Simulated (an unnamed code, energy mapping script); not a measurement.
# TiI2 in the CdI2 structure: exchange couplings from total energies

Aim: the exchange couplings of TiI2 in the CdI2 structure from the energies of a few collinear orders, and the ordering temperature that they give.

Calculated with the unnamed code; PBE with U on Ti d by linear response, ortho-atomic projectors; plane waves, U on orthogonalised atomic orbitals unless named otherwise, collinear spin, no spin–orbit coupling.

Report form: the programs' logs are mostly left out.

## Step 1: The structure

It takes space group P-3m1 (No. 164, trigonal). The conventional cell has a = 4.215 Å, b = 4.215 Å, c = 6.684 Å, α = 90.00°, β = 90.00°, γ = 120.00°. Nearest to Ti lie 6 I at 2.94 Å. Nearest to I lie 3 Ti at 2.94 Å. CdI2 prototype, lattice guessed from radii. Farther neighbours and most contacts between anions are not listed.

Coordinates:

```cif
data_structure
_symmetry_space_group_name_H-M 'P-3m1'
_symmetry_Int_Tables_number 164
_cell_length_a 4.2147
_cell_length_b 4.2147
_cell_length_c 6.6844
_cell_angle_alpha 90.000
_cell_angle_beta 90.000
_cell_angle_gamma 120.000
_cell_volume 102.83
loop_
_atom_site_label
_atom_site_type_symbol
_atom_site_symmetry_multiplicity
_atom_site_Wyckoff_symbol
_atom_site_fract_x
_atom_site_fract_y
_atom_site_fract_z
_atom_site_occupancy
Ti1 Ti 1 a 0.00000 0.00000 0.00000 1
I1 I 2 d 0.33333 0.66667 0.24793 1
```

This cell was built for the study (CdI2 prototype, lattice guessed from radii), not taken from an experiment; the compound need not form in this structure.

The cell was relaxed beforehand in the unnamed code under PBE with U = 3 eV on Ti d, ortho-atomic projectors, D3(BJ) dispersion, from parallel moments.

With a computed U no number in the result is fitted to experiment, though U carries the errors of its own one-shot run.

## Step 2: Computing U

A small shift of the shell's potential moves charge, once with all else frozen (χ₀) and once with the crystal screening it (χ); U is the difference of their inverses, taken as matrices. The response is summed over a mesh of wavevectors, so that a shifted site feels less of its own images.

Input file input.yaml:

```yaml
crystal:
  lattice:
    - [-4.214663936, 0.0, 0.0]
    - [0.0, 0.0, -6.684390875]
    - [0.0, -7.300012074, 0.0]
  atoms:
    - { symbol: Ti, position: [0.5, 0.0, 0.5], spin: 1.0 }
    - { symbol: Ti, position: [0.0, 0.0, 0.0], spin: -1.0 }
    - { symbol: I, position: [0.500000001, 0.752073381, 0.166666666] }
    - { symbol: I, position: [0.0, 0.752073381, 0.666666666] }
    - { symbol: I, position: [0.0, 0.247926619, 0.333333334] }
    - { symbol: I, position: [0.499999999, 0.247926619, 0.833333334] }
magnetization:
  spin_polarized: true
kpoints:
  mp_grid: { grid: [4, 4, 4] }
hamiltonian:
  xc: pbe
  hubbard:
    sites: [{ species: Ti, l: d, u_eff: linear-response }]
    projectors: ortho-atomic
    lr: { qmesh: [2, 1, 1], qmesh_shift: [0.5, 0.5, 0.5] }
scf:
  occupations: { method: fermi_dirac, width: 0.05 }
output:
  eigenvalues: true
```

Launch:

```sh
$ dft run input.yaml --threads 4 --pin off --max-ram 8192MiB --backend cpu --events-out ev --progress --plain --runs-dir out
```

Wall time 3.1 min (4 threads of Arm Neoverse V1, shared host); peak memory 2.1 GiB.

The response of each shell:

| site | electrons | χ₀ (1/eV) | χ (1/eV) | U (eV) |
| --- | --- | --- | --- | --- |
| Ti1 | 2.856 | -1.864 | -0.2107 | 4.21 |
| Ti2 | 2.856 | -1.864 | -0.2107 | 4.21 |

For Ti1 the on-site elements alone give 1/χ₀ − 1/χ = 4.21 eV, the inverses of the full matrices 4.21 eV, and the program reports 4.21 eV. The state, moments and gap printed next belong to the closing SCF at this U.

The mean over each element's sites is typed into the runs below, where the first set of runs used U = 3 eV on Ti d, ortho-atomic projectors.

## Step 3: One set of occupation matrices for all orders

A corrected shell can settle in several orbital fillings. One parallel run, with an occupation width a fifth wider than the orders use, therefore is to supply the occupation matrices. All orders start from them.

Input file input.yaml:

```yaml
crystal:
  lattice:
    - [4.214663936, 0.0, 0.0]
    - [-2.107331968, 3.650006037, 0.0]
    - [0.0, 0.0, 6.684390875]
  atoms:
    - { symbol: Ti, position: [0.0, 0.0, 0.0], spin: 1.0 }
    - { symbol: I, position: [0.333333333, 0.666666667, 0.247926619] }
    - { symbol: I, position: [0.666666667, 0.333333333, 0.752073381] }
magnetization:
  spin_polarized: true
kpoints:
  mp_grid: { grid: [7, 7, 4] }
hamiltonian:
  xc: pbe
  hubbard:
    sites: [{ species: Ti, l: d, u_eff: 4.21 }]
    projectors: ortho-atomic
scf:
  occupations: { method: fermi_dirac, width: 0.06 }
output:
  eigenvalues: true
```

It took 24 s on 4 threads; peak memory 1.1 GiB; 93 s of CPU time.

Numbers from this step:

```
final state                       : ferromagnetic
electrons in the corrected shells : 2.614 e
largest moment                    : 1.729 μB
```

## Step 4: Parallel start in cell A (6 atoms)

Each cell gets its own parallel run on the same mesh, so that most of the mesh error cancels in the differences.

Input file input.yaml:

```yaml
crystal:
  lattice:
    - [-4.214663936, 0.0, 0.0]
    - [0.0, 0.0, -6.684390875]
    - [0.0, -7.300012074, 0.0]
  atoms:
    - { symbol: Ti, position: [0.5, 0.0, 0.5], spin: 1.0 }
    - { symbol: Ti, position: [0.0, 0.0, 0.0], spin: 1.0 }
    - { symbol: I, position: [0.500000001, 0.752073381, 0.166666666] }
    - { symbol: I, position: [0.0, 0.752073381, 0.666666666] }
    - { symbol: I, position: [0.0, 0.247926619, 0.333333334] }
    - { symbol: I, position: [0.499999999, 0.247926619, 0.833333334] }
magnetization:
  spin_polarized: true
kpoints:
  mp_grid: { grid: [6, 4, 4] }
hamiltonian:
  xc: pbe
  hubbard:
    sites:
      - { species: Ti, l: d, u_eff: 4.21 }
      - { site: 0, l: d, u_eff: 4.21, starting_ns: [{ spin: up, occupation_matrix: ti1_major }, { spin: down, occupation_matrix: ti1_minor }] }
      - { site: 1, l: d, u_eff: 4.21, starting_ns: [{ spin: up, occupation_matrix: ti1_major }, { spin: down, occupation_matrix: ti1_minor }] }
    projectors: ortho-atomic
    occupation_matrices:
      ti1_major:
        matrix:
          - [0.036, 0.0, 0.0, 0.0, 0.0]
          - [0.0, 0.568, 0.0, 0.0, -0.422]
          - [0.0, 0.0, 0.568, -0.422, 0.0]
          - [0.0, 0.0, -0.422, 0.566, 0.0]
          - [0.0, -0.422, 0.0, 0.0, 0.566]
      ti1_minor:
        matrix:
          - [0.027, 0.0, 0.0, 0.0, 0.0]
          - [0.0, 0.083, 0.0, 0.0, 0.045]
          - [0.0, 0.0, 0.083, 0.045, 0.0]
          - [0.0, 0.0, 0.045, 0.057, 0.0]
          - [0.0, 0.045, 0.0, 0.0, 0.057]
scf:
  occupations: { method: fermi_dirac, width: 0.05 }
output:
  eigenvalues: true
```

The job ended after 30 s (4 threads; peak memory 1.2 GiB).

Spin moment in the sphere by atom:

| atom | spin moment in the sphere (μB) |
| --- | --- |
| Ti1 | 1.73 |
| Ti2 | 1.73 |
| I3 | -0.02 |
| I4 | -0.02 |
| I5 | -0.02 |
| I6 | -0.02 |

The run ends ferromagnetic.

## Step 5: Run 2 (compensated +−; cell A, 6 atoms)

This order reverses 4 of the 6 neighbours at 4.21 Å, 0 of the 2 neighbours at 6.68 Å and 4 of the 6 neighbours at 7.30 Å, counted for an average magnetic atom.

Edit input.yaml of step 4 so:

```diff
@@ -7,3 +7,3 @@
     - { symbol: Ti, position: [0.5, 0.0, 0.5], spin: 1.0 }
-    - { symbol: Ti, position: [0.0, 0.0, 0.0], spin: 1.0 }
+    - { symbol: Ti, position: [0.0, 0.0, 0.0], spin: -1.0 }
     - { symbol: I, position: [0.500000001, 0.752073381, 0.166666666] }
@@ -22,3 +22,3 @@
       - { site: 0, l: d, u_eff: 4.21, starting_ns: [{ spin: up, occupation_matrix: ti1_major }, { spin: down, occupation_matrix: ti1_minor }] }
-      - { site: 1, l: d, u_eff: 4.21, starting_ns: [{ spin: up, occupation_matrix: ti1_major }, { spin: down, occupation_matrix: ti1_minor }] }
+      - { site: 1, l: d, u_eff: 4.21, starting_ns: [{ spin: up, occupation_matrix: ti1_minor }, { spin: down, occupation_matrix: ti1_major }] }
     projectors: ortho-atomic
```

It took 19 s on 4 threads; peak memory 1.1 GiB; 73 s of CPU time.

Spin moment in the sphere by atom:

| atom | spin moment in the sphere (μB) |
| --- | --- |
| Ti1 | 1.71 |
| Ti2 | -1.71 |
| I3 | 0.01 |
| I4 | -0.01 |
| I5 | -0.01 |
| I6 | 0.01 |

The run ends antiferromagnetic, 6.22 meV a magnetic atom below the parallel order of its cell.

## Step 6: Parallel start in cell B (6 atoms)

The parallel order again, as the reference for this cell.

This run holds the same structure in another cell (b 6.684 → 7.300 Å, c 7.300 → 7.902 Å, α 90.0 → 117.5°, β 90.0 → 105.5°).

Input file input.yaml:

```yaml
crystal:
  lattice:
    - [-4.214663936, 0.0, 0.0]
    - [0.0, 7.300012074, 0.0]
    - [2.107331968, -3.650006037, -6.684390875]
  atoms:
    - { symbol: Ti, position: [0.0, 0.0, 0.0], spin: 1.0 }
    - { symbol: Ti, position: [0.5, 0.5, 0.0], spin: 1.0 }
    - { symbol: I, position: [0.876036691, 0.209370024, 0.752073381] }
    - { symbol: I, position: [0.376036691, 0.709370024, 0.752073381] }
    - { symbol: I, position: [0.123963309, 0.790629976, 0.247926619] }
    - { symbol: I, position: [0.623963309, 0.290629976, 0.247926619] }
magnetization:
  spin_polarized: true
kpoints:
  mp_grid: { grid: [7, 4, 7] }
hamiltonian:
  xc: pbe
  hubbard:
    sites:
      - { species: Ti, l: d, u_eff: 4.21 }
      - { site: 0, l: d, u_eff: 4.21, starting_ns: [{ spin: up, occupation_matrix: ti1_major }, { spin: down, occupation_matrix: ti1_minor }] }
      - { site: 1, l: d, u_eff: 4.21, starting_ns: [{ spin: up, occupation_matrix: ti1_major }, { spin: down, occupation_matrix: ti1_minor }] }
    projectors: ortho-atomic
    occupation_matrices:
      ti1_major:
        matrix:
          - [0.036, 0.0, 0.0, 0.0, 0.0]
          - [0.0, 0.568, 0.0, 0.0, -0.422]
          - [0.0, 0.0, 0.568, -0.422, 0.0]
          - [0.0, 0.0, -0.422, 0.566, 0.0]
          - [0.0, -0.422, 0.0, 0.0, 0.566]
      ti1_minor:
        matrix:
          - [0.027, 0.0, 0.0, 0.0, 0.0]
          - [0.0, 0.083, 0.0, 0.0, 0.045]
          - [0.0, 0.0, 0.083, 0.045, 0.0]
          - [0.0, 0.0, 0.045, 0.057, 0.0]
          - [0.0, 0.045, 0.0, 0.0, 0.057]
scf:
  occupations: { method: fermi_dirac, width: 0.05 }
output:
  eigenvalues: true
```

Wall time 41 s (4 threads); peak memory 1.4 GiB; 2.5 min of CPU time.

The run ends ferromagnetic. For each magnetic atom its energy differs from the parallel run of the first cell by -0.08 meV, an error that one common reference would have brought in.

## Step 7: Run 4 (compensated +−; cell B, 6 atoms)

This order reverses 4 of the 6 neighbours at 4.21 Å, 2 of the 2 neighbours at 6.68 Å and 4 of the 6 neighbours at 7.30 Å, counted for an average magnetic atom.

Edit input.yaml of step 6 so:

```diff
@@ -7,3 +7,3 @@
     - { symbol: Ti, position: [0.0, 0.0, 0.0], spin: 1.0 }
-    - { symbol: Ti, position: [0.5, 0.5, 0.0], spin: 1.0 }
+    - { symbol: Ti, position: [0.5, 0.5, 0.0], spin: -1.0 }
     - { symbol: I, position: [0.876036691, 0.209370024, 0.752073381] }
@@ -22,3 +22,3 @@
       - { site: 0, l: d, u_eff: 4.21, starting_ns: [{ spin: up, occupation_matrix: ti1_major }, { spin: down, occupation_matrix: ti1_minor }] }
-      - { site: 1, l: d, u_eff: 4.21, starting_ns: [{ spin: up, occupation_matrix: ti1_major }, { spin: down, occupation_matrix: ti1_minor }] }
+      - { site: 1, l: d, u_eff: 4.21, starting_ns: [{ spin: up, occupation_matrix: ti1_minor }, { spin: down, occupation_matrix: ti1_major }] }
     projectors: ortho-atomic
```

Run time: 35 s. Hardware: 4 threads; peak memory 1.4 GiB.

The run ends antiferromagnetic, 6.20 meV a magnetic atom below the parallel order of its cell.

## Step 8: Run 5 (parallel; cell C, 9 atoms)

A new cell needs its own zero of energy.

Input file input.yaml:

```yaml
crystal:
  lattice:
    - [0.0, 0.0, -6.684390875]
    - [0.0, 7.300012074, 0.0]
    - [6.321995904, -3.650006037, 0.0]
  atoms:
    - { symbol: Ti, position: [0.0, 0.0, 0.0], spin: 1.0 }
    - { symbol: Ti, position: [0.0, 0.333333333, 0.666666667], spin: 1.0 }
    - { symbol: Ti, position: [0.0, 0.666666667, 0.333333333], spin: 1.0 }
    - { symbol: I, position: [0.752073381, 0.333333333, 0.0] }
    - { symbol: I, position: [0.752073381, 0.666666667, 0.666666666] }
    - { symbol: I, position: [0.752073381, 0.0, 0.333333333] }
    - { symbol: I, position: [0.247926619, 0.333333333, 0.333333334] }
    - { symbol: I, position: [0.247926619, 0.666666667, 0.0] }
    - { symbol: I, position: [0.247926619, 0.0, 0.666666667] }
magnetization:
  spin_polarized: true
kpoints:
  mp_grid: { grid: [4, 4, 4] }
hamiltonian:
  xc: pbe
  hubbard:
    sites:
      - { species: Ti, l: d, u_eff: 4.21 }
      - { site: 0, l: d, u_eff: 4.21, starting_ns: [{ spin: up, occupation_matrix: ti1_major }, { spin: down, occupation_matrix: ti1_minor }] }
      - { site: 1, l: d, u_eff: 4.21, starting_ns: [{ spin: up, occupation_matrix: ti1_major }, { spin: down, occupation_matrix: ti1_minor }] }
      - { site: 2, l: d, u_eff: 4.21, starting_ns: [{ spin: up, occupation_matrix: ti1_major }, { spin: down, occupation_matrix: ti1_minor }] }
    projectors: ortho-atomic
    occupation_matrices:
      ti1_major:
        matrix:
          - [0.036, 0.0, 0.0, 0.0, 0.0]
          - [0.0, 0.568, 0.0, 0.0, -0.422]
          - [0.0, 0.0, 0.568, -0.422, 0.0]
          - [0.0, 0.0, -0.422, 0.566, 0.0]
          - [0.0, -0.422, 0.0, 0.0, 0.566]
      ti1_minor:
        matrix:
          - [0.027, 0.0, 0.0, 0.0, 0.0]
          - [0.0, 0.083, 0.0, 0.0, 0.045]
          - [0.0, 0.0, 0.083, 0.045, 0.0]
          - [0.0, 0.0, 0.045, 0.057, 0.0]
          - [0.0, 0.045, 0.0, 0.0, 0.057]
scf:
  occupations: { method: fermi_dirac, width: 0.05 }
output:
  eigenvalues: true
```

Run time: 18 s. Hardware: 4 threads; peak memory 1.2 GiB; 70 s of CPU time.

The run ends ferromagnetic. For each magnetic atom its energy differs from the parallel run of the first cell by -0.07 meV, an error that one common reference would have brought in.

## Step 9: Uncompensated ++− start in cell C (9 atoms)

This order reverses 4 of the 6 neighbours at 4.21 Å, 0 of the 2 neighbours at 6.68 Å and 0 of the 6 neighbours at 7.30 Å, counted for an average magnetic atom.

Edit input.yaml of step 8 so:

```diff
@@ -8,3 +8,3 @@
     - { symbol: Ti, position: [0.0, 0.333333333, 0.666666667], spin: 1.0 }
-    - { symbol: Ti, position: [0.0, 0.666666667, 0.333333333], spin: 1.0 }
+    - { symbol: Ti, position: [0.0, 0.666666667, 0.333333333], spin: -1.0 }
     - { symbol: I, position: [0.752073381, 0.333333333, 0.0] }
@@ -26,3 +26,3 @@
       - { site: 1, l: d, u_eff: 4.21, starting_ns: [{ spin: up, occupation_matrix: ti1_major }, { spin: down, occupation_matrix: ti1_minor }] }
-      - { site: 2, l: d, u_eff: 4.21, starting_ns: [{ spin: up, occupation_matrix: ti1_major }, { spin: down, occupation_matrix: ti1_minor }] }
+      - { site: 2, l: d, u_eff: 4.21, starting_ns: [{ spin: up, occupation_matrix: ti1_minor }, { spin: down, occupation_matrix: ti1_major }] }
     projectors: ortho-atomic
```

Elapsed: 19 s, on 4 threads; peak memory 1.2 GiB.

The run ends ferrimagnetic, 5.29 meV a magnetic atom below the parallel order of its cell.

## Step 10: Parallel start in cell D (6 atoms)

Input file input.yaml:

```yaml
crystal:
  lattice:
    - [4.214663936, 0.0, 0.0]
    - [-2.107331968, 3.650006037, 0.0]
    - [0.0, 0.0, 13.36878175]
  atoms:
    - { symbol: Ti, position: [0.0, 0.0, 0.0], spin: 1.0 }
    - { symbol: Ti, position: [0.0, 0.0, 0.5], spin: 1.0 }
    - { symbol: I, position: [0.333333333, 0.666666667, 0.12396331] }
    - { symbol: I, position: [0.333333333, 0.666666667, 0.62396331] }
    - { symbol: I, position: [0.666666667, 0.333333333, 0.37603669] }
    - { symbol: I, position: [0.666666667, 0.333333333, 0.87603669] }
magnetization:
  spin_polarized: true
kpoints:
  mp_grid: { grid: [7, 7, 2] }
hamiltonian:
  xc: pbe
  hubbard:
    sites:
      - { species: Ti, l: d, u_eff: 4.21 }
      - { site: 0, l: d, u_eff: 4.21, starting_ns: [{ spin: up, occupation_matrix: ti1_major }, { spin: down, occupation_matrix: ti1_minor }] }
      - { site: 1, l: d, u_eff: 4.21, starting_ns: [{ spin: up, occupation_matrix: ti1_major }, { spin: down, occupation_matrix: ti1_minor }] }
    projectors: ortho-atomic
    occupation_matrices:
      ti1_major:
        matrix:
          - [0.036, 0.0, 0.0, 0.0, 0.0]
          - [0.0, 0.568, 0.0, 0.0, -0.422]
          - [0.0, 0.0, 0.568, -0.422, 0.0]
          - [0.0, 0.0, -0.422, 0.566, 0.0]
          - [0.0, -0.422, 0.0, 0.0, 0.566]
      ti1_minor:
        matrix:
          - [0.027, 0.0, 0.0, 0.0, 0.0]
          - [0.0, 0.083, 0.0, 0.0, 0.045]
          - [0.0, 0.0, 0.083, 0.045, 0.0]
          - [0.0, 0.0, 0.045, 0.057, 0.0]
          - [0.0, 0.045, 0.0, 0.0, 0.057]
scf:
  occupations: { method: fermi_dirac, width: 0.05 }
output:
  eigenvalues: true
```

It took 10 s on 4 threads; peak memory 0.85 GiB; 39 s of CPU time.

The run ends ferromagnetic. For each magnetic atom its energy differs from the parallel run of the first cell by -0.04 meV, an error that one common reference would have brought in.

## Step 11: Compensated +− start in cell D (6 atoms)

This order reverses 0 of the 6 neighbours at 4.21 Å, 2 of the 2 neighbours at 6.68 Å and 0 of the 6 neighbours at 7.30 Å, counted for an average magnetic atom.

Edit input.yaml of step 10 so:

```diff
@@ -7,3 +7,3 @@
     - { symbol: Ti, position: [0.0, 0.0, 0.0], spin: 1.0 }
-    - { symbol: Ti, position: [0.0, 0.0, 0.5], spin: 1.0 }
+    - { symbol: Ti, position: [0.0, 0.0, 0.5], spin: -1.0 }
     - { symbol: I, position: [0.333333333, 0.666666667, 0.12396331] }
@@ -22,3 +22,3 @@
       - { site: 0, l: d, u_eff: 4.21, starting_ns: [{ spin: up, occupation_matrix: ti1_major }, { spin: down, occupation_matrix: ti1_minor }] }
-      - { site: 1, l: d, u_eff: 4.21, starting_ns: [{ spin: up, occupation_matrix: ti1_major }, { spin: down, occupation_matrix: ti1_minor }] }
+      - { site: 1, l: d, u_eff: 4.21, starting_ns: [{ spin: up, occupation_matrix: ti1_minor }, { spin: down, occupation_matrix: ti1_major }] }
     projectors: ortho-atomic
```

Elapsed: 4.7 s, on 4 threads; peak memory 0.79 GiB; 18 s of CPU time.

The run ends antiferromagnetic, 0.01 meV a magnetic atom below the parallel order of its cell.

## Step 12: Order 9: parallel, cell E of 9 atoms

Input file input.yaml:

```yaml
crystal:
  lattice:
    - [4.214663936, 0.0, 0.0]
    - [-2.107331968, 3.650006037, 0.0]
    - [0.0, 0.0, 20.053172625]
  atoms:
    - { symbol: Ti, position: [0.0, 0.0, 0.0], spin: 1.0 }
    - { symbol: Ti, position: [0.0, 0.0, 0.333333333], spin: 1.0 }
    - { symbol: Ti, position: [0.0, 0.0, 0.666666667], spin: 1.0 }
    - { symbol: I, position: [0.333333333, 0.666666667, 0.082642206] }
    - { symbol: I, position: [0.333333333, 0.666666667, 0.41597554] }
    - { symbol: I, position: [0.333333333, 0.666666667, 0.749308873] }
    - { symbol: I, position: [0.666666667, 0.333333333, 0.250691127] }
    - { symbol: I, position: [0.666666667, 0.333333333, 0.58402446] }
    - { symbol: I, position: [0.666666667, 0.333333333, 0.917357794] }
magnetization:
  spin_polarized: true
kpoints:
  mp_grid: { grid: [7, 7, 2] }
hamiltonian:
  xc: pbe
  hubbard:
    sites:
      - { species: Ti, l: d, u_eff: 4.21 }
      - { site: 0, l: d, u_eff: 4.21, starting_ns: [{ spin: up, occupation_matrix: ti1_major }, { spin: down, occupation_matrix: ti1_minor }] }
      - { site: 1, l: d, u_eff: 4.21, starting_ns: [{ spin: up, occupation_matrix: ti1_major }, { spin: down, occupation_matrix: ti1_minor }] }
      - { site: 2, l: d, u_eff: 4.21, starting_ns: [{ spin: up, occupation_matrix: ti1_major }, { spin: down, occupation_matrix: ti1_minor }] }
    projectors: ortho-atomic
    occupation_matrices:
      ti1_major:
        matrix:
          - [0.036, 0.0, 0.0, 0.0, 0.0]
          - [0.0, 0.568, 0.0, 0.0, -0.422]
          - [0.0, 0.0, 0.568, -0.422, 0.0]
          - [0.0, 0.0, -0.422, 0.566, 0.0]
          - [0.0, -0.422, 0.0, 0.0, 0.566]
      ti1_minor:
        matrix:
          - [0.027, 0.0, 0.0, 0.0, 0.0]
          - [0.0, 0.083, 0.0, 0.0, 0.045]
          - [0.0, 0.0, 0.083, 0.045, 0.0]
          - [0.0, 0.0, 0.045, 0.057, 0.0]
          - [0.0, 0.045, 0.0, 0.0, 0.057]
scf:
  occupations: { method: fermi_dirac, width: 0.05 }
output:
  eigenvalues: true
```

The job ended after 21 s (4 threads; peak memory 1.3 GiB; 80 s of CPU time).

The run ends ferromagnetic. For each magnetic atom its energy differs from the parallel run of the first cell by -0.05 meV, an error that one common reference would have brought in.

(Part 1 of 2 ends here.)

[Logs and program files are shortened in this print: banners, set-up blocks, solver, clock and traceback lines can be left out without a mark of their own.]

[Logs are printed without paths, hosts, clocks, repeated set-up lines and the standing remarks that a program may print on its own settings, such as how far it seeks lower states.]

[Hosts, paths, dates, database ids (printed as entryN), source tags and the programs' standing remarks are cut or masked in the printed files.]

[Where a cell is said to come from a database of computed structures, the database is the Materials Project.]
